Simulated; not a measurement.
## Simulated STM of V monolayer on Mg(0001), started antiferromagnetic

Aim: Tersoff-Hamann images and vacuum spectra of V monolayer on Mg(0001), started antiferromagnetic.

Calculated with an electronic-structure code; plane-wave DFT, PBE, built-in PAW, in the first sound run; inputs show where later runs differ.

This is a report of a sequence of runs, with most program output left out.

## Step 1: Starting point

The cell holds 10 atoms: 8 Mg and 2 V. Its edges and angles: a = 6.420 Å, b = 3.210 Å, c = 27.426 Å, α = 90.0°, β = 90.0°, γ = 60.0°. Vacuum lies along c.

## Step 2: Relaxation

The structure is relaxed first, because levels and dipoles at a surface follow the positions of the outer atoms.

File input.yaml:

```yaml
crystal:
  lattice:
    - [6.42, 0.0, 0.0]
    - [1.605, 2.7799415461, 0.0]
    - [0.0, 0.0, 27.42608]
  atoms:
    - { symbol: Mg, position: [0.0, 0.0, 0.3099239848] }
    - { symbol: Mg, position: [0.5, 0.0, 0.3099239848] }
    - { symbol: Mg, position: [0.33333333, 0.66666667, 0.4049619924] }
    - { symbol: Mg, position: [0.83333333, 0.66666667, 0.4049619924] }
    - { symbol: Mg, position: [0.0, 0.0, 0.5] }
    - { symbol: Mg, position: [0.5, 0.0, 0.5] }
    - { symbol: Mg, position: [0.33333333, 0.66666667, 0.5950380076] }
    - { symbol: Mg, position: [0.83333333, 0.66666667, 0.5950380076] }
    - { symbol: V, position: [0.0, 0.0, 0.6900760152], spin: 3.0 }
    - { symbol: V, position: [0.5, 0.0, 0.6900760152], spin: -3.0 }
magnetization:
  spin_polarized: true
kpoints:
  mp_grid: { grid: [5, 10, 1] }
hamiltonian:
  xc: pbe
scf:
  occupations: { method: fermi_dirac, width: 0.1 }
  convergence: { dr2_threshold: 1.0e-08 }
efield:
  axis: 3
  dipole_correction: true
  ramp_position: 0.97
  ramp_width: 0.06
relax:
  f_tol: 0.015
  max_steps: 90
  constraints: [{ sites: [0, 1, 2, 3] }]
output:
  write_potential: true
  write_density: true
  volumetric_format: npy
```

On the command line:

```
$ dft run input.yaml --threads 4 --pin off --max-ram 6144MiB --backend cpu --events-out ev --progress --plain --runs-dir out
```

The job ended after 2.6 min (4 threads of Arm Neoverse V2, shared host; peak memory 1.6 GiB; 10 min of CPU time).

Relaxation path:

| step | energy less that of the first step (eV) | largest force component (eV/Å) |
| --- | --- | --- |
| 1 | 0.0000 | 0.5663 |
| 2 | -0.2069 | 0.1078 |
| 3 | -0.2117 | 0.0395 |
| 4 | -0.2117 | 0.0188 |
| 5 | -0.2122 | 0.0014 |

The run keeps the 2 symmetry operations that it works with, so distortions that break them were not tested.

The atoms that moved most (Å):

| atom | dx | dy | dz | length |
| --- | --- | --- | --- | --- |
| V10 | 0.031 | -0.018 | -0.254 | 0.257 |
| V9 | 0.031 | -0.018 | -0.254 | 0.257 |
| Mg8 | -0.010 | 0.006 | 0.068 | 0.069 |
| Mg7 | -0.010 | 0.006 | 0.068 | 0.069 |
| Mg5 | -0.002 | 0.001 | 0.044 | 0.044 |
| Mg6 | -0.002 | 0.001 | 0.044 | 0.044 |

This step gave:

```yaml
energy_at_zero_smearing: -21210.4838 eV
work_function_upper_face: 4.182 eV
work_function_lower_face: 3.745 eV
dipole_along_the_normal: -0.04307 e·Å
step_between_the_vacuum_levels: 0.4367 eV
```

Site moment by atom:

```
atom  site moment (μB)
 Mg1              0.00
 Mg2              0.00
 Mg3              0.00
 Mg4              0.00
 Mg5              0.00
 Mg6              0.00
 Mg7             -0.01
 Mg8              0.01
  V9              2.70
 V10             -2.70
```

The relaxation took 5 steps and lowered the energy by 0.21 eV; the largest force on the free atoms ends at 0.0014 eV/Å.

The work function of the upper face is 4.18 eV.

## Step 3: Images and spectra

This step: plane-wave DFT, PBE, built-in PAW; Tersoff-Hamann images.

In the Tersoff-Hamann model the current follows the density of the states between the Fermi level and the bias, at the tip's place. That density is a faint tail, so the mesh is dense, empty bands are added and converged tightly, and narrow windows give the spectrum.

File input.yaml:

```yaml
crystal:
  lattice:
    - [6.42, 0.0, 0.0]
    - [1.605, 2.7799415461, 0.0]
    - [0.0, 0.0, 27.42608]
  atoms:
    - { symbol: Mg, position: [0.0, 0.0, 0.3099239848] }
    - { symbol: Mg, position: [0.5, 0.0, 0.3099239848] }
    - { symbol: Mg, position: [0.33333333, 0.66666667, 0.4049619924] }
    - { symbol: Mg, position: [0.83333333, 0.66666667, 0.4049619924] }
    - { symbol: Mg, position: [-0.0004422832, 0.0004422832, 0.5015958464] }
    - { symbol: Mg, position: [0.4995577682, 0.0004422318, 0.5015958381] }
    - { symbol: Mg, position: [0.3313377186, 0.6686622814, 0.5975279975] }
    - { symbol: Mg, position: [0.8313379166, 0.6686620834, 0.597528086] }
    - { symbol: V, position: [0.0064557311, -0.0064557311, 0.6808108298], spin: 3.0 }
    - { symbol: V, position: [0.5064547117, -0.0064547117, 0.6808107903], spin: -3.0 }
magnetization:
  spin_polarized: true
kpoints:
  mp_grid: { grid: [12, 24, 1] }
hamiltonian:
  xc: pbe
scf:
  occupations: { method: fermi_dirac, width: 0.05 }
  convergence: { dr2_threshold: 1.0e-09 }
  n_extra_bands: 22
efield:
  axis: 3
  dipole_correction: true
  ramp_position: 0.97
  ramp_width: 0.06
output:
  band_densities:
    - { e_range: [-0.05, 0] }
    - { e_range: [-0.4, 0] }
    - { e_range: [-1.2, 0] }
    - { e_range: [0, 0.05] }
    - { e_range: [0, 0.4] }
    - { e_range: [0, 1.2] }
    - { e_range: [-2.0, -1.8] }
    - { e_range: [-1.8, -1.6] }
    - { e_range: [-1.6, -1.4] }
    - { e_range: [-1.4, -1.2] }
    - { e_range: [-1.2, -1.0] }
    - { e_range: [-1.0, -0.8] }
    - { e_range: [-0.8, -0.6] }
    - { e_range: [-0.6, -0.4] }
    - { e_range: [-0.4, -0.2] }
    - { e_range: [-0.2, 0.0] }
    - { e_range: [0.0, 0.2] }
    - { e_range: [0.2, 0.4] }
    - { e_range: [0.4, 0.6] }
    - { e_range: [0.6, 0.8] }
    - { e_range: [0.8, 1.0] }
    - { e_range: [1.0, 1.2] }
    - { e_range: [1.2, 1.4] }
    - { e_range: [1.4, 1.6] }
    - { e_range: [1.6, 1.8] }
    - { e_range: [1.8, 2.0] }
  band_residual_tolerance: 0.0001
  dos: { projected: true, e_range: [-5, 4] }
  write_potential: true
  write_density: true
  volumetric_format: npy
```

It took 4.9 min on 4 threads; peak memory 5.7 GiB; 19 min of CPU time.

This step gave:

```
energy at zero smearing        : -21210.4612 eV
work function, upper face      : 4.214 eV
work function, lower face      : 3.751 eV
dipole along the normal        : -0.04563 e·Å
decay constant at -0.05 V      : 1.084 Å⁻¹
decay constant at -0.4 V       : 1.049 Å⁻¹
decay constant at -1.2 V       : 1.102 Å⁻¹
decay constant at +0.05 V      : 1.164 Å⁻¹
decay constant at +0.4 V       : 1.030 Å⁻¹
decay constant at +1.2 V       : 0.9831 Å⁻¹
step between the vacuum levels : 0.4627 eV
```

Tip height over the top atom over a1 and a2. Constant current at the density 6.130e-05 e/Å^3, sample bias +0.05 V.

Values in Å, 12 rows by 16 columns, each cell a mean:
```
2.517 2.534 2.533 2.514 2.488 2.472 2.475 2.496 2.519 2.536 2.531 2.509 2.484 2.472 2.478 2.497
2.518 2.533 2.535 2.521 2.501 2.487 2.487 2.502 2.519 2.535 2.534 2.518 2.498 2.487 2.489 2.502
2.518 2.529 2.532 2.523 2.508 2.498 2.499 2.508 2.520 2.531 2.532 2.520 2.505 2.498 2.500 2.509
2.520 2.524 2.524 2.517 2.507 2.502 2.507 2.514 2.520 2.525 2.524 2.515 2.506 2.503 2.508 2.515
2.521 2.519 2.513 2.505 2.499 2.500 2.508 2.518 2.521 2.518 2.512 2.504 2.499 2.502 2.511 2.519
2.521 2.515 2.501 2.490 2.486 2.492 2.505 2.519 2.521 2.512 2.500 2.489 2.486 2.494 2.509 2.519
2.521 2.513 2.493 2.476 2.470 2.479 2.497 2.516 2.520 2.509 2.491 2.474 2.470 2.481 2.502 2.517
2.519 2.513 2.490 2.467 2.456 2.464 2.485 2.511 2.520 2.509 2.487 2.464 2.455 2.466 2.492 2.512
2.518 2.517 2.494 2.466 2.447 2.451 2.473 2.504 2.519 2.513 2.490 2.461 2.446 2.453 2.480 2.506
2.517 2.521 2.502 2.472 2.448 2.444 2.464 2.498 2.518 2.519 2.499 2.467 2.445 2.446 2.471 2.499
2.517 2.527 2.514 2.485 2.458 2.447 2.461 2.493 2.518 2.526 2.510 2.479 2.454 2.448 2.467 2.495
2.517 2.532 2.525 2.500 2.472 2.458 2.465 2.493 2.519 2.532 2.522 2.495 2.468 2.458 2.470 2.495
```
Columns: a1 from 0 to 0.978; rows upwards: a2 from 0 to 0.958.

Tip height over the top atom over a1 and a2. Constant current at the density 4.667e-05 e/Å^3, sample bias +0.4 V.

Values in Å, 12 rows by 16 columns, each cell a mean:
```
4.010 4.013 4.013 4.009 4.004 4.000 4.001 4.005 4.010 4.014 4.013 4.008 4.003 4.000 4.002 4.006
4.007 4.012 4.015 4.011 4.005 3.999 3.997 4.001 4.007 4.013 4.014 4.010 4.004 3.998 3.998 4.001
4.001 4.008 4.013 4.012 4.005 3.998 3.994 3.995 4.001 4.009 4.013 4.011 4.004 3.997 3.993 3.996
3.994 4.001 4.008 4.010 4.005 3.997 3.991 3.989 3.994 4.003 4.009 4.009 4.004 3.996 3.990 3.990
3.987 3.994 4.002 4.006 4.004 3.997 3.989 3.985 3.987 3.996 4.003 4.006 4.003 3.996 3.988 3.985
3.984 3.988 3.996 4.002 4.003 3.998 3.991 3.984 3.984 3.989 3.997 4.003 4.002 3.997 3.989 3.984
3.984 3.985 3.991 3.998 4.001 3.999 3.994 3.987 3.984 3.986 3.992 3.999 4.001 3.999 3.992 3.986
3.988 3.987 3.990 3.995 3.999 4.000 3.997 3.992 3.988 3.987 3.990 3.996 4.000 4.000 3.996 3.992
3.995 3.992 3.992 3.995 3.999 4.001 4.001 3.998 3.994 3.992 3.992 3.996 3.999 4.002 4.001 3.998
4.002 3.999 3.997 3.997 3.999 4.002 4.003 4.003 4.002 3.999 3.997 3.997 4.000 4.003 4.004 4.003
4.007 4.006 4.003 4.001 4.000 4.002 4.005 4.007 4.007 4.006 4.003 4.000 4.000 4.003 4.006 4.007
4.010 4.011 4.009 4.005 4.002 4.001 4.004 4.007 4.010 4.012 4.009 4.005 4.002 4.002 4.005 4.008
```
Columns: a1 from 0 to 0.978; rows upwards: a2 from 0 to 0.958.

Tip height over the top atom over a1 and a2. Constant current at the density 4.165e-06 e/Å^3, sample bias -0.05 V.

Ten even steps from '_' (3.989 Å) to '@' (4.010 Å):
```
__..--**%%@@@@##++::______::++##@@@@%%**--..__
__..--**%%@@@@##++--..____::++##@@@@%%**--..__
__..--**%%@@@@%%**--..____::++##@@@@%%**==::__
__..--**%%@@@@%%**==::__..::++##@@@@@@##==::..
....--**%%@@@@%%**==::....--++##@@@@@@##++::..
....--++%%@@@@@@##==::....--++##@@@@@@##++--..
..::--++%%@@@@@@##++--....--++##@@@@@@##++--::
::::--++%%@@@@@@##++--::::--++##@@@@@@##++--::
::::--++##@@@@@@##++--::::--++##@@@@@@##++--::
::::--++##@@@@%%##++--::::--++##%%@@@@##++--::
::::--++##%%@@%%##++--::::--++##%%@@%%##++--::
::::--++##%%%%%%**++--::::--++##%%@@%%##++--::
::::--++##%%%%##**==--::::--++**%%%%%%##++--::
::::--++##%%%%##**==--::::--++**%%%%##**==--::
::::--++####%%##++==::::::--++**##%%##**==--::
::::--++######**++--::::::--++**######++==::::
..::--++######**++--::..::--++**######++--::..
..::--++######**==--....::--++**####**++--::..
..::--++######**==::......--++**####**++--....
__..--++##%%##**==::____..--++######**++--..__
__..--++##%%##**==::____..--++##%%%%**++--..__
__..--++##%%%%**==::____..--++##%%%%##++--..__
__..--++##%%%%**==::______--++##%%%%##++--..__
__..--++##%%%%##++::______::++##%%%%##++--..__
```
Columns: a1 from 0 to 0.978; rows upwards: a2 from 0 to 0.958.

Tip height over the top atom over a1 and a2. Constant current at the density 1.236e-04 e/Å^3, sample bias -1.2 V, tip polarisation 0.4 along the up spin.

Values in Å, 12 rows by 16 columns, each cell a mean:
```
4.05 4.04 4.03 4.01 3.99 3.97 3.95 3.93 3.92 3.94 3.96 3.99 4.01 4.03 4.05 4.05
4.05 4.04 4.03 4.01 3.99 3.97 3.95 3.93 3.93 3.94 3.96 3.99 4.02 4.04 4.05 4.05
4.06 4.05 4.03 4.01 3.99 3.97 3.95 3.93 3.93 3.94 3.96 3.99 4.02 4.04 4.06 4.06
4.06 4.05 4.03 4.01 3.99 3.97 3.95 3.94 3.93 3.94 3.96 3.99 4.02 4.04 4.06 4.07
4.07 4.06 4.04 4.01 3.99 3.97 3.95 3.94 3.93 3.94 3.96 3.99 4.02 4.04 4.06 4.07
4.07 4.06 4.04 4.02 3.99 3.97 3.95 3.94 3.94 3.94 3.96 3.99 4.01 4.04 4.06 4.07
4.07 4.06 4.05 4.02 3.99 3.97 3.95 3.94 3.94 3.94 3.96 3.98 4.01 4.04 4.06 4.07
4.07 4.06 4.05 4.02 4.00 3.97 3.95 3.93 3.93 3.94 3.96 3.98 4.01 4.03 4.05 4.06
4.06 4.06 4.04 4.02 4.00 3.97 3.95 3.93 3.93 3.94 3.96 3.98 4.01 4.03 4.05 4.06
4.06 4.05 4.04 4.02 4.00 3.97 3.94 3.93 3.93 3.94 3.96 3.98 4.01 4.03 4.04 4.05
4.05 4.05 4.04 4.02 3.99 3.97 3.94 3.93 3.93 3.94 3.96 3.98 4.01 4.03 4.04 4.05
4.05 4.04 4.03 4.01 3.99 3.97 3.94 3.93 3.92 3.94 3.96 3.99 4.01 4.03 4.04 4.05
```
Columns: a1 from 0 to 0.978; rows upwards: a2 from 0 to 0.958.

Density over a1 and a2. Constant height 4 Å over the top atom, sample bias +1.2 V, tip polarisation 0.4 along the up spin.

Ten even steps from '0' (1.58 × 1e-4 e/Å³) to '9' (2.14 × 1e-4 e/Å³):
```
99987643210000123457899
99987643210000123456789
99987653210000112456789
99987653210000112356788
89987653210000112345678
88887653210000122345678
88887654210000122345677
78887654210000123345667
77777653210000123445667
77776653210000123445666
67766543210000123455666
66666543210001123455666
66665543210001123456666
76665543210001124566677
77665443210001134566777
77665433210001134567777
87765432110000134567888
87765432110000124567888
88765432110000124567898
98876532100000124568899
99876532100000123568899
99876542100000123567899
99987543100000123567899
99987543110000123467899
```
Columns: a1 from 0 to 0.978; rows upwards: a2 from 0 to 0.958.

Table of local density of states 4 A over the top atom by energy, zero at the Fermi level; values in e/(Å³ eV):

| energy (eV) | mean over the cell | over the first top atom | over the second top atom | over V (atom 9) |
| --- | --- | --- | --- | --- |
| -1.90 | 1.2e-5 | 1.2e-5 | 1.2e-5 | 1.2e-5 |
| -1.70 | 1.3e-5 | 1.3e-5 | 1.3e-5 | 1.3e-5 |
| -1.50 | 1.2e-5 | 1.2e-5 | 1.2e-5 | 1.2e-5 |
| -1.30 | 1.8e-5 | 1.7e-5 | 1.7e-5 | 1.7e-5 |
| -1.10 | 2.6e-5 | 2.4e-5 | 2.4e-5 | 2.4e-5 |
| -0.90 | 3.4e-5 | 3.0e-5 | 3.0e-5 | 3.0e-5 |
| -0.70 | 4.1e-5 | 3.9e-5 | 3.9e-5 | 3.9e-5 |
| -0.50 | 1.3e-4 | 1.2e-4 | 1.2e-4 | 1.2e-4 |
| -0.30 | 1.8e-4 | 1.8e-4 | 1.8e-4 | 1.8e-4 |
| -0.10 | 2.1e-4 | 2.1e-4 | 2.1e-4 | 2.1e-4 |
| -0.03 | 8.3e-5 | 8.1e-5 | 8.1e-5 | 8.1e-5 |
| 0.03 | 3.9e-5 | 3.7e-5 | 3.7e-5 | 3.7e-5 |
| 0.10 | 4.8e-5 | 4.7e-5 | 4.7e-5 | 4.7e-5 |
| 0.30 | 1.9e-4 | 1.9e-4 | 1.9e-4 | 1.9e-4 |
| 0.50 | 1.8e-4 | 1.9e-4 | 1.9e-4 | 1.9e-4 |
| 0.70 | 1.6e-4 | 1.6e-4 | 1.6e-4 | 1.6e-4 |
| 0.90 | 1.5e-4 | 1.5e-4 | 1.5e-4 | 1.5e-4 |
| 1.10 | 1.9e-4 | 1.9e-4 | 1.9e-4 | 1.9e-4 |
| 1.30 | 3.4e-4 | 3.4e-4 | 3.4e-4 | 3.4e-4 |
| 1.50 | 2.4e-4 | 2.4e-4 | 2.4e-4 | 2.4e-4 |
| 1.70 | 2.0e-4 | 1.9e-4 | 1.9e-4 | 1.9e-4 |
| 1.90 | 2.4e-4 | 2.4e-4 | 2.4e-4 | 2.4e-4 |

Table of spin polarisation of the vacuum states at 4 A by energy, zero at the Fermi level:

| energy (eV) | mean over the cell | over the first top atom | over the second top atom | over V (atom 9) |
| --- | --- | --- | --- | --- |
| -1.90 | -3.6e-5 | 0.213 | -0.212 | 0.213 |
| -1.70 | -3.7e-5 | 0.179 | -0.177 | 0.179 |
| -1.50 | -4.2e-5 | -0.0150 | 0.0174 | -0.0150 |
| -1.30 | -4.0e-5 | -0.0696 | 0.0711 | -0.0696 |
| -1.10 | -3.5e-5 | 0.0342 | -0.0363 | 0.0342 |
| -0.90 | -3.9e-5 | -0.349 | 0.344 | -0.349 |
| -0.70 | -3.8e-5 | 0.108 | -0.108 | 0.108 |
| -0.50 | -3.6e-5 | 0.371 | -0.371 | 0.371 |
| -0.30 | -3.8e-5 | 0.409 | -0.408 | 0.409 |
| -0.10 | -3.4e-5 | 0.427 | -0.428 | 0.427 |
| -0.03 | -3.7e-5 | 0.543 | -0.540 | 0.543 |
| 0.03 | -4.5e-5 | 0.314 | -0.304 | 0.314 |
| 0.10 | -4.6e-5 | 0.460 | -0.452 | 0.460 |
| 0.30 | -4.5e-5 | 0.408 | -0.404 | 0.408 |
| 0.50 | -4.0e-5 | 0.411 | -0.410 | 0.411 |
| 0.70 | -3.9e-5 | 0.390 | -0.390 | 0.390 |
| 0.90 | -4.2e-5 | 0.333 | -0.332 | 0.333 |
| 1.10 | -4.2e-5 | 0.313 | -0.313 | 0.313 |
| 1.30 | -5.2e-5 | 0.128 | -0.128 | 0.128 |
| 1.50 | -5.9e-5 | 0.0194 | -0.0169 | 0.0194 |
| 1.70 | -4.4e-5 | -0.199 | 0.195 | -0.199 |
| 1.90 | -4.8e-5 | -0.313 | 0.308 | -0.313 |

States from -0.05 to 0 eV. The planar mean of the window's density by height over the top atom:

```csv
height over the top atom (Å),planar mean of the window's density (e/Å³)
1.50,6.8e-4
1.75,4.3e-4
2.00,2.7e-4
2.25,1.6e-4
2.50,9.9e-5
2.75,5.9e-5
3.00,3.5e-5
3.25,2.1e-5
3.50,1.2e-5
3.75,7.2e-6
4.00,4.2e-6
4.25,2.4e-6
4.50,1.4e-6
4.75,8.0e-7
5.00,4.6e-7
5.25,2.6e-7
5.50,1.5e-7
5.75,8.5e-8
6.00,4.8e-8
6.25,2.7e-8
6.50,1.6e-8
6.75,8.8e-9
7.00,4.9e-9
```

Projected DOS per atom over height of the atomic layer and energy from the Fermi level. Layers: Mg2 Mg2 Mg2 Mg2 V2 from below.

Ten even steps from '0' (0.05 states/eV) to '9' (3.41 states/eV), each cell a mean:
```
00001
00001
00003
00006
00007
00006
00004
00002
00004
00005
00008
00009
00005
00003
00001
00001
00000
00000
00000
00000
00000
00000
```
Columns: height of the atomic layer (Å) from 8.5 to 18.7 (not evenly spaced); rows upwards: energy from the Fermi level (eV) from -4.97 to 3.92.

Spin density in the ca plane at fractional y = 0.000, with atoms of Mg and V within 0.2 Å of it.

Ten even steps from '0' (-2.6 e/Å³) to '9' (2.9 e/Å³), each cell a mean:
```
44444444444444444444444568755444444444444444
44444444444444444444444555554444444444444444
44444444444444444444444444444444444444444444
44444444444444444444444444444444444444444444
44444444444444444444444444444444444444444444
44444444444444444444444444444444444444444444
44444444444444444444444443344444444444444444
44444444444444444444444420134444444444444444
44444444444444444444444420134444444444444444
44444444444444444444444432344444444444444444
44444444444444444444444444444444444444444444
44444444444444444444444444444444444444444444
44444444444444444444444444444444444444444444
44444444444444444444444444444444444444444444
44444444444444444444444455554444444444444444
44444444444444444444444557654444444444444444
44444444444444444444444579865444444444444444
```
Columns run along c (16.0 Å, from fractional 0.35 to 0.93 of the cell), rows up along a (6.4 Å). Atoms in or near the plane, at fractional coordinates: Mg at (0.50, 0.00), Mg at (0.50, 0.50), V at (0.68, 0.01), V at (0.68, 0.51).

Band density in the ca plane at fractional y = 0.000, with atoms of Mg and V within 0.2 Å of it.

Values in units of 1e-2 Å⁻³, 9 rows by 16 columns, each cell a mean:
```
0.1 0.2 0.2 0.1 0.1 0.1 0.1 0.1 0.7 3.1 0.3 0.0 0.0 0.0 0.0 0.0
0.1 0.1 0.1 0.1 0.1 0.1 0.1 0.0 0.1 0.4 0.1 0.0 0.0 0.0 0.0 0.0
0.1 0.1 0.1 0.1 0.1 0.1 0.1 0.0 0.1 0.3 0.1 0.0 0.0 0.0 0.0 0.0
0.1 0.1 0.1 0.1 0.1 0.1 0.1 0.1 0.5 2.7 0.3 0.0 0.0 0.0 0.0 0.0
0.1 0.2 0.2 0.1 0.1 0.1 0.1 0.1 1.0 5.3 0.4 0.0 0.0 0.0 0.0 0.0
0.1 0.2 0.1 0.1 0.1 0.1 0.1 0.1 0.3 1.2 0.2 0.0 0.0 0.0 0.0 0.0
0.1 0.1 0.1 0.1 0.1 0.1 0.1 0.0 0.1 0.2 0.1 0.0 0.0 0.0 0.0 0.0
0.1 0.1 0.1 0.1 0.1 0.1 0.1 0.1 0.2 0.9 0.2 0.0 0.0 0.0 0.0 0.0
0.1 0.2 0.2 0.1 0.1 0.1 0.1 0.1 0.9 5.1 0.4 0.0 0.0 0.0 0.0 0.0
```
Columns run along c (16.0 Å, from fractional 0.35 to 0.93 of the cell), rows up along a (6.4 Å). Atoms in or near the plane, at fractional coordinates: Mg at (0.50, 0.00), Mg at (0.50, 0.50), V at (0.68, 0.01), V at (0.68, 0.51).

(Continued in part 2 of 2.)

[Logs are printed without paths, hosts, clocks, repeated set-up lines and the standing remarks that a program may print on its own settings, such as how far it seeks lower states.]

[Hosts, paths, dates, database ids (printed as entryN), source tags and the programs' standing remarks are cut or masked in the printed files.]
